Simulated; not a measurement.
# SrHfO3 (model cell, started as cubic perovskite with Hf in the octahedra): a soft mode frozen in, part 2 of 3

Which phase does SrHfO3 (model cell, started as cubic perovskite with Hf in the octahedra) fall into along its unstable mode, and how much energy does it gain?

DFT PBEsol, scalar-relativistic, plane waves, PAW; PAW set soft_1.

So far, highest frequency on the path or at a solved wavevector (cm⁻¹): step 2 (the dispersion) 866. Also lowest frequency on the path (cm⁻¹): step 2 -176.

The structure was built from a prototype and need not be the compound's stable phase.

## 4. The mode frozen in, largest atomic shift 0.45 Å

The atoms are moved along the unstable eigenvector, the largest shift by 0.45 Å, with the cell fixed.

The input, input.yaml:

```yaml
crystal:
  lattice:
    - [4.1062890954, 4.1062890954, 0.0]
    - [4.1062890954, 0.0, 4.1062890954]
    - [4.1062890954, 0.0, -4.1062890954]
  atoms:
    - { symbol: Sr, position: [0.0, 0.0, 0.0] }
    - { symbol: Sr, position: [0.0, 0.5, 0.5] }
    - { symbol: Hf, position: [0.5, 0.25, 0.75] }
    - { symbol: Hf, position: [0.5, 0.75, 0.25] }
    - { symbol: O, position: [0.4225095837, 0.0774904163, 0.0774904163] }
    - { symbol: O, position: [0.5774904163, 0.4225095837, 0.4225095837] }
    - { symbol: O, position: [0.0, 0.5387452082, -0.0387452082] }
    - { symbol: O, position: [0.0, -0.0387452082, 0.5387452082] }
    - { symbol: O, position: [0.5, -0.0387452082, 0.5387452082] }
    - { symbol: O, position: [0.5, 0.5387452082, -0.0387452082] }
kpoints:
  mp_grid: { grid: [6, 6, 6] }
hamiltonian:
  xc: pbesol
  pseudopotentials: { kind: paw, paw: { folder: soft_1 }, xc_functional: pbe }
scf:
  occupations: { method: gaussian, width: 0.02 }
output:
  forces: true
  stress: true
  eigenvalues: true
```

The run is started by

```console
$ dft run input.yaml --threads 4 --pin off --max-ram 16384MiB --backend cpu --events-out ev --progress --plain --runs-dir out
```

Numbers of over 12 decimals in the logs are rounded to 6 here.

The program printed:

```text
[...]
Crystal: 10 atoms, lattice volume = 138.477 Å³
Basis set: ecut = 420 eV, 2733 PW (Γ), exchange–correlation on 80×80×80 points (8 copies of the dense FFT grid, shifted against one another)
Bands: 65, of which v1, the nominal top of the filled ones, is band 54 counted from 1 (53 counted from 0)
Symmetry: 8 space group operations
[...]
k-points: 46 of 216
[...]
k-point 0: bands = [... 50 lower, 9.8690, 9.9014, 9.9634, 9.9938, 14.0093, 14.1847, 14.2434, 14.9554, ... 5 higher]
  k-point 1: bands = [... 50 lower, 9.7171, 9.8380, 9.8781, 9.9209, 14.2971, 14.4626, 14.5084, 15.3434, ... 5 higher]
  k-point 2: bands = [... 50 lower, 9.4938, 9.7445, 9.8108, 9.8175, 14.9899, 15.0799, 15.1634, 16.1245, ... 5 higher]
  k-point 45: bands = [... 50 lower, 9.3827, 9.3838, 9.6008, 9.8747, 15.0096, 15.6918, 16.0925, 16.3305, ... 5 higher]
[key lines of the parts left out:]
SCF converged after 11 iterations
Free energy (F): -41565.912825 eV
Fermi energy:    12.036144 eV
P = ⅓ Tr σ = -3.3985 GPa (-33.985 kbar)
```

It took 9.6 s on 4 threads of Arm Neoverse V1, shared host; peak memory 0.7 GiB; 37 s of CPU time.

This step gave:

```yaml
pressure: -3.399 GPa
gap_on_the_k_mesh: 3.946 eV
energy_from_the_undistorted_cell: -35.16 meV/atom
```

The energy, extrapolated to zero smearing, is -35.16 meV/atom against the undistorted cell.

The run ends at a pressure of -3.40 GPa, with forces up to 0.36 eV/Å.

## 5. Energy along the mode, all amplitudes (two of the runs are shown above)

An imaginary frequency means negative curvature, so the energy should fall and then rise again as anharmonic terms take over.

Numbers from this step:

```
depth at the lowest point sampled  : 35.16 meV/atom
largest atomic shift at that point : 0.45 Å
```

Energy from the parent against largest atomic shift:

| largest atomic shift (Å) | energy from the parent (meV/atom) |
| --- | --- |
| 0.000 | 0 |
| 0.040 | -0.579 |
| 0.080 | -2.29 |
| 0.140 | -6.74 |
| 0.220 | -15.3 |
| 0.320 | -27.1 |
| 0.450 | -35.2 |
| 0.600 | -14.1 |

Displacement at unit largest shift by atom:

| atom | x (Å) | y (Å) | z (Å) | size |
| --- | --- | --- | --- | --- |
| Sr1 | 0.000 | 0.000 | 0.000 | 0.000 |
| Sr2 | 0.000 | 0.000 | 0.000 | 0.000 |
| Hf3 | 0.000 | 0.000 | 0.000 | 0.000 |
| Hf4 | 0.000 | 0.000 | 0.000 | 0.000 |
| O5 | 0.707 | -0.707 | 0.000 | 1.000 |
| O6 | -0.707 | 0.707 | 0.000 | 1.000 |
| O7 | 0.000 | 0.000 | 0.707 | 0.707 |
| O8 | 0.000 | 0.000 | -0.707 | 0.707 |
| O9 | 0.000 | 0.000 | -0.707 | 0.707 |
| O10 | 0.000 | 0.000 | 0.707 | 0.707 |

The lowest of the steps tried is at 0.45 Å, 35.2 meV/atom below the parent; the bottom of the well need not coincide with a step.

## 6. Relaxing from the distorted cell

Starting from the lowest point found, all atoms and the cell are let go, so that strain and other modes of the same symmetry can join in.

input.yaml, as its differences from that of step 4:

```diff
@@ -22,3 +22,3 @@
 scf:
-  occupations: { method: gaussian, width: 0.02 }
+  occupations: { method: fixed }
 output:
@@ -27 +27,6 @@
   eigenvalues: true
+relax:
+  adjacent_minimum: "off"
+  f_tol: 0.002
+  max_steps: 120
+  cell: { stress_tol: 0.03 }
```

The program printed:

```text
[...]
Crystal: 10 atoms, lattice volume = 138.477 Å³
Basis set: ecut = 420 eV, 2733 PW (Γ), exchange–correlation on 80×80×80 points (8 copies of the dense FFT grid, shifted against one another)
Bands: 65, of which v1, the nominal top of the filled ones, is band 54 counted from 1 (53 counted from 0)
Symmetry: 8 space group operations
[...]
k-points: 46 of 216
[...]
SCF iter   1: F=—  HF=-41568.332083 eV  |F-HF|=—  |Δ(HF+E_count)|=         —  Δρ=9.23e-2  dr2=9.41e0  ethr=3.10e-3  ⟨swp⟩=5.2  Hψ=10291  notcnv=0  defer=356
[...]
SCF iter  11: F=-41565.912825 eV  HF=-41565.912825 eV  |F-HF|=7.46e-9  |Δ(HF+E_count)|=   2.23e-8  Δρ=3.02e-6  dr2=1.16e-8  ethr=9.26e-11  ⟨swp⟩=17.2  Hψ=18448  notcnv=0
SCF 1 converged in 11 iterations: F = -41565.912825 eV  dr2 = 1.16e-8
[...]
relax step   1: F+E_penalty+E_count = -41565.91282482 eV  Δ(F+E_penalty+E_count) = +0.000e0 eV  max|allowed force component| = 2.518e-1 eV/Å  Δτ_max = 0.0000 Å  P = -3.399 GPa  Ω = 138.477 Å³  (11 SCF iters, dr2 threshold 1.00e-7 eV, accepted)
Crystal: 10 atoms, lattice volume = 133.697 Å³
Basis set: ecut = 420 eV, 2669 PW (Γ), exchange–correlation on 80×80×80 points (8 copies of the dense FFT grid, shifted against one another)
[...]
iter 1 solved again at ethr=1.29e-4 eV; its pass at ethr=3.10e-3 eV (dr2=1.40e-1 eV) is discarded
[...]
SCF iter   8: F=-41565.958968 eV  HF=-41565.958968 eV  |F-HF|=1.41e-7  |Δ(HF+E_count)|=   2.40e-7  Δρ=1.42e-5  dr2=2.28e-7  ethr=9.26e-10  ⟨swp⟩=14.5  Hψ=19240  notcnv=0
SCF 2 converged in 8 iterations: F = -41565.958968 eV  dr2 = 2.28e-7
relax step   2: F+E_penalty+E_count = -41565.95896772 eV  Δ(F+E_penalty+E_count) = -4.614e-2 eV  max|allowed force component| = 2.654e-1 eV/Å  Δτ_max = 0.1045 Å  P = +2.242 GPa  Ω = 133.697 Å³  energy of the carried Pulay correction = +1.140e-2 eV  (8 SCF iters, dr2 threshold 1.00e-6 eV, accepted)
Crystal: 10 atoms, lattice volume = 134.757 Å³
Basis set: ecut = 420 eV, 2685 PW (Γ), exchange–correlation on 80×80×80 points (8 copies of the dense FFT grid, shifted against one another)
[...]
SCF iter   7: F=-41565.988444 eV  HF=-41565.988444 eV  |F-HF|=5.02e-8  |Δ(HF+E_count)|=   3.42e-7  Δρ=1.12e-5  dr2=1.32e-7  ethr=9.26e-10  ⟨swp⟩=14.2  Hψ=18172  notcnv=0
SCF 3 converged in 7 iterations: F = -41565.988444 eV  dr2 = 1.32e-7
relax step   3: F+E_penalty+E_count = -41565.98844379 eV  Δ(F+E_penalty+E_count) = -2.948e-2 eV  max|allowed force component| = 8.356e-2 eV/Å  Δτ_max = 0.0589 Å  P = +0.711 GPa  Ω = 134.757 Å³  energy of the carried Pulay correction = +8.836e-3 eV  (7 SCF iters, dr2 threshold 1.00e-6 eV, accepted)
[...]
relax step   4: F+E_penalty+E_count = -41565.99233074 eV  Δ(F+E_penalty+E_count) = -3.887e-3 eV  max|allowed force component| = 2.188e-2 eV/Å  Δτ_max = 0.0136 Å  P = +0.056 GPa  Ω = 135.280 Å³  energy of the carried Pulay correction = +7.578e-3 eV  (5 SCF iters, dr2 threshold 1.00e-6 eV, accepted)
[...]
relax step   5: F+E_penalty+E_count = -41565.99259278 eV  Δ(F+E_penalty+E_count) = -2.620e-4 eV  max|allowed force component| = 1.235e-2 eV/Å  Δτ_max = 0.0081 Å  P = +0.072 GPa  Ω = 135.169 Å³  energy of the carried Pulay correction = +7.844e-3 eV  (6 SCF iters, dr2 threshold 1.02e-7 eV, rejected (line search))
[...]
relax step   6: F+E_penalty+E_count = -41565.99283404 eV  Δ(F+E_penalty+E_count) = -5.033e-4 eV  max|allowed force component| = 2.347e-3 eV/Å  Δτ_max = 0.0060 Å  P = -0.015 GPa  Ω = 135.263 Å³  energy of the carried Pulay correction = +7.620e-3 eV  (10 SCF iters, accepted)
[...]
relax step   7: F+E_penalty+E_count = -41565.99287347 eV  Δ(F+E_penalty+E_count) = -3.943e-5 eV  max|allowed force component| = 5.730e-5 eV/Å  Δτ_max = 0.0001 Å  P = -0.000 GPa  Ω = 135.251 Å³  energy of the carried Pulay correction = +7.649e-3 eV  (4 SCF iters, dr2 threshold 1.60e-8 eV, accepted)
[...]
relax step   8: F+E_penalty+E_count = -41565.98598750 eV  Δ(F+E_penalty+E_count) = +6.886e-3 eV  max|allowed force component| = 1.984e-4 eV/Å  Δτ_max = 0.0000 Å  P = -0.093 GPa  Ω = 135.251 Å³  stress off target by 1.16e-1 GPa  SCF on the basis re-selected at this cell (its energy is not comparable with the rows above)  (7 SCF iters)
[...]
relax step   9: F+E_penalty+E_count = -41565.98620066 eV  Δ(F+E_penalty+E_count) = -2.132e-4 eV  max|allowed force component| = 7.794e-5 eV/Å  Δτ_max = 0.0005 Å  P = +0.001 GPa  Ω = 135.173 Å³  energy of the carried Pulay correction = +1.889e-4 eV  (4 SCF iters, dr2 threshold 3.35e-8 eV, accepted)
[...]
SCF iter   1: F=—  HF=-41565.986011 eV  |F-HF|=—  |Δ(HF+E_count)|=         —  Δρ=6.86e-6  dr2=3.30e-8  ethr=1.05e-6  ⟨swp⟩=4.0  Hψ=18723  notcnv=0  defer=413
eigensolver tolerance schedule: the retry pair's looser diagonalisation over-reported the residual by 34417.86 of it (diagonalisation noise at an unbounded share of the residual, at the tolerance the schedule requests for it); recorded, not acted on — ethr = c·dr2/N_el stays at c = 1.0e-1
[...]
SCF iter   2: F=—  HF=-41565.986012 eV  |F-HF|=—  |Δ(HF+E_count)|=   1.52e-6  Δρ=4.37e-6  dr2=2.14e-8  ethr=3.05e-11  ⟨swp⟩=4.0  Hψ=9472  notcnv=0  defer=406
[...]
SCF iter   6: F=-41565.986012 eV  HF=-41565.986012 eV  |F-HF|=5.09e-11  |Δ(HF+E_count)|=  7.28e-12  Δρ=1.20e-7  dr2=1.43e-11  ethr=1.00e-12  ⟨swp⟩=17.0  Hψ=19170  notcnv=0
SCF 10 converged in 6 iterations: F = -41565.986012 eV  dr2 = 1.43e-11
relax step  10: F+E_penalty+E_count = -41565.98601242 eV  Δ(F+E_penalty+E_count) = +1.882e-4 eV  max|allowed force component| = 8.090e-5 eV/Å  Δτ_max = 0.0000 Å  P = +0.000 GPa  Ω = 135.173 Å³  stress off target by 1.64e-3 GPa  SCF on the basis re-selected at this cell (its energy is not comparable with the rows above)  (6 SCF iters)
[...]
SCF converged after 6 iterations
Free energy (F): -41565.986012 eV
[...]
Internal energy: -41565.986012 eV  (E = F + TS)
E sigma→0 (E₀):  -41565.986012 eV
Fermi energy:    10.329222 eV
[...]
--- Forces (eV/Å), atoms counted from 1 ---
  atom   1  Sr     0.00007234    -0.00007234     0.00000000
  atom   2  Sr    -0.00007234     0.00007234     0.00000000
  atom   3  Hf     0.00000000     0.00000000     0.00000000
  atom   4  Hf     0.00000000     0.00000000     0.00000000
  atom   5  O      0.00002420    -0.00002420     0.00000000
  atom   6  O     -0.00002420     0.00002420    -0.00000000
  atom   7  O      0.00000000     0.00000000     0.00008090
  atom   8  O      0.00000000     0.00000000    -0.00008090
  atom   9  O      0.00000000     0.00000000    -0.00008090
  atom  10  O      0.00000000     0.00000000     0.00008090
  max |Σ_I F_I| component: 4.34e-19 eV/Å
--- Stress (GPa, compression-positive) ---
        0.000712       0.000928       0.000000
        0.000928       0.000712       0.000000
        0.000000       0.000000      -0.001016
  P = ⅓ Tr σ = 0.0001 GPa (0.001 kbar)
--- Band table (eV; the first three rows and the last of 46) ---
  k-point 0: bands = [... 50 lower, 10.1432, 10.1691, 10.2731, 10.3292, 14.3311, 14.5991, 14.7106, 15.4491, ... 7 higher]
  k-point 1: bands = [... 50 lower, 10.0532, 10.1323, 10.1750, 10.1969, 14.6169, 14.8848, 14.9668, 15.8189, ... 7 higher]
  k-point 2: bands = [... 50 lower, 9.8430, 9.9848, 10.1280, 10.1617, 15.3179, 15.5227, 15.6011, 16.5354, ... 7 higher]
  k-point 45: bands = [... 50 lower, 9.7112, 9.7146, 9.9422, 10.1871, 15.4280, 16.0605, 16.4074, 16.7157, ... 7 higher]
--- Relaxed structure (8 steps of the walk, 7 accepted, 2 SCFs on fresh bases) ---
  F+E_penalty+E_count = -41565.98601242 eV   max|allowed force component| = 8.090e-5 eV/Å   (the final SCF, on the basis selected at the relaxed cell)
  cell:  # Å, volume = 135.1725 Å³
    - [4.078946, 4.078946, 0.0]
    - [4.085163, -0.0062173, 4.049866]
    - [4.085163, -0.0062173, -4.049866]
  atoms:
    - { symbol: Sr, position: [0.010348, -0.010348, -0.010348] }
    - { symbol: Sr, position: [-0.010348, 0.510348, 0.510348] }
    - { symbol: Hf, position: [0.500000, 0.250000, 0.750000] }
    - { symbol: Hf, position: [0.500000, 0.750000, 0.250000] }
    - { symbol: O, position: [0.419140, 0.080860, 0.080860] }
    - { symbol: O, position: [0.580860, 0.419140, 0.419140] }
    - { symbol: O, position: [1.0842021724855044e-19, 0.544299, -0.044299] }
    - { symbol: O, position: [1.0842021724855044e-19, -0.044299, 0.544299] }
    - { symbol: O, position: [0.5, -0.044299, 0.544299] }
    - { symbol: O, position: [0.5, 0.544299, -0.044299] }
```

Wall time 85 s (4 threads); peak memory 0.72 GiB; 5.6 min of CPU time.

Relaxation path:

| step | energy less that of the first step (eV) | largest force component (eV/Å) | pressure (GPa) | volume (Å³) |
| --- | --- | --- | --- | --- |
| 1 | 0.0000 | 0.2518 | -3.40 | 138.48 |
| 2 | -0.0461 | 0.2654 | 2.24 | 133.70 |
| 3 | -0.0756 | 0.0836 | 0.71 | 134.76 |
| 4 | -0.0795 | 0.0219 | 0.06 | 135.28 |
| 5 | -0.0798 | 0.0123 | 0.07 | 135.17 |
| 6 | -0.0800 | 0.0023 | -0.01 | 135.26 |
| 7 | -0.0800 | 0.0001 | 0.00 | 135.25 |
| 8* | -0.0732 | 0.0002 | -0.09 | 135.25 |
| 9 | -0.0734 | 0.0001 | 0.00 | 135.17 |
| 10* | -0.0732 | 0.0001 | 0.00 | 135.17 |

Relaxation steps marked * repeat the geometry before them on a plane-wave basis chosen anew for their cell, so energy and pressure can jump there. Relaxation step 5 was tried and not accepted.

Forces are held to the 8 operations that the run works with; a distortion that breaks them can't arise in this run.

| conventional cell, symmetrised | before | after | change |
| --- | --- | --- | --- |
| a (Å) | 5.807 | 5.769 | -0.7 % |
| b (Å) | 8.213 | 8.100 | -1.4 % |
| c (Å) | 5.807 | 5.786 | -0.4 % |
| volume (Å³/atom) | 13.85 | 13.52 | -2.4 % |

The atoms that moved most (Å, as changes of fractional coordinates times the final cell):

| atom | dx | dy | dz | length |
| --- | --- | --- | --- | --- |
| Sr1 | -0.042 | 0.042 | 0.000 | 0.060 |
| Sr2 | 0.042 | -0.042 | 0.000 | 0.060 |
| O8 | 0.000 | 0.000 | -0.045 | 0.045 |
| O7 | 0.000 | 0.000 | 0.045 | 0.045 |
| O10 | 0.000 | 0.000 | 0.045 | 0.045 |
| O9 | 0.000 | 0.000 | -0.045 | 0.045 |
| O6 | -0.014 | 0.014 | 0.000 | 0.019 |
| O5 | 0.014 | -0.014 | 0.000 | 0.019 |

Final coordinates:

```cif
data_structure
_symmetry_space_group_name_H-M 'P 1'
_symmetry_Int_Tables_number 1
_cell_length_a 5.7685
_cell_length_b 5.7524
_cell_length_c 5.7524
_cell_angle_alpha 89.503
_cell_angle_beta 59.907
_cell_angle_gamma 59.907
_cell_volume 135.17
loop_
_atom_site_label
_atom_site_type_symbol
_atom_site_fract_x
_atom_site_fract_y
_atom_site_fract_z
_atom_site_occupancy
Sr1 Sr 0.01035 0.98965 0.98965 1
Sr2 Sr 0.98965 0.51035 0.51035 1
Hf3 Hf 0.50000 0.25000 0.75000 1
Hf4 Hf 0.50000 0.75000 0.25000 1
O5 O 0.41914 0.08086 0.08086 1
O6 O 0.58086 0.41914 0.41914 1
O7 O 0.00000 0.54430 0.95570 1
O8 O 0.00000 0.95570 0.54430 1
O9 O 0.50000 0.95570 0.54430 1
O10 O 0.50000 0.54430 0.95570 1
```

Numbers from this step:

```yaml
pressure: 1.36e-4 GPa
gap_on_the_k_mesh: 4.002 eV
volume_per_atom: 13.52 Å³
```

The distorted start has space group Imma; the relaxation ends in Imma.

## 7. The new phase in its own primitive cell

The relaxed structure is symmetrised, reduced to its primitive cell and relaxed tightly, as its phonons need.

input.yaml, the sections that differ from step 6:

```yaml
crystal:
  lattice:
    - [-2.8842504546, 4.0498658935, 2.8930430454]
    - [2.8842504546, -4.0498658935, 2.8930430454]
    - [2.8842504546, 4.0498658935, -2.8930430454]
  atoms:
    - { symbol: Sr, position: [0.7396517962, 0.9896517962, 0.75] }
    - { symbol: Sr, position: [0.2603482038, 0.0103482038, 0.25] }
    - { symbol: Hf, position: [0.5, 0.5, 0.0] }
    - { symbol: Hf, position: [0.0, 0.5, 0.5] }
    - { symbol: O, position: [0.8308599861, 0.5808599861, 0.25] }
    - { symbol: O, position: [0.1691400139, 0.4191400139, 0.75] }
    - { symbol: O, position: [0.7057006066, 0.0, 0.2057006066] }
    - { symbol: O, position: [0.2942993934, 0.0, 0.7942993934] }
    - { symbol: O, position: [0.2942993934, 0.5, 0.2942993934] }
    - { symbol: O, position: [0.7057006066, 0.5, 0.7057006066] }
relax:
  adjacent_minimum: "off"
  f_tol: 0.001
  max_steps: 60
  cell: { stress_tol: 0.01 }
# kpoints, hamiltonian, scf, output: as in step 6
```

The program printed:

```text
[...]
Crystal: 10 atoms, lattice volume = 135.173 Å³
Basis set: ecut = 420 eV, 2669 PW (Γ), exchange–correlation on 80×80×80 points (8 copies of the dense FFT grid, shifted against one another)
Bands: 65, of which v1, the nominal top of the filled ones, is band 54 counted from 1 (53 counted from 0)
Symmetry: 8 space group operations
[...]
k-points: 46 of 216
[...]
- { symbol: Hf, position: [0.5, 0.5, 0.0] }
    - { symbol: Hf, position: [0.0, 0.5, 0.5] }
    - { symbol: O, position: [0.8308599861, 0.5808599861, 0.250000] }
    - { symbol: O, position: [0.169140, 0.4191400139, 0.75] }
    - { symbol: O, position: [0.7057006066, 0.0, 0.205701] }
    - { symbol: O, position: [0.2942993934, 0.0, 0.7942993934] }
    - { symbol: O, position: [0.2942993934, 0.5, 0.2942993934] }
    - { symbol: O, position: [0.7057006066, 0.5, 0.7057006066] }
[key lines of the parts left out:]
SCF converged after 8 iterations
Free energy (F): -41565.986012 eV
Fermi energy:    10.329221 eV
P = ⅓ Tr σ = 0.0001 GPa (0.001 kbar)
```

Run time: 20 s. Hardware: 4 threads; peak memory 0.7 GiB; 79 s of CPU time.

Little changed from the start: no atom moved by 0.005 Å and no cell edge by 0.1 %.

This step gave:

| Quantity | Value |
| --- | --- |
| pressure | 1.31e-4 GPa |
| direct gap on mesh | 4.002 eV |

The largest force component left is 0.10 meV/Å and the pressure is 0.000 GPa, within the tolerances set. The cell now holds 13.52 Å³/atom.

(Continued in part 3 of 3.)

[Logs are printed without paths, hosts, clocks, repeated set-up lines and the standing remarks that a program may print on its own settings, such as how far it seeks lower states.]

[Hosts, paths, dates, database ids (printed as entryN), source tags and the programs' standing remarks are cut or masked in the printed files.]
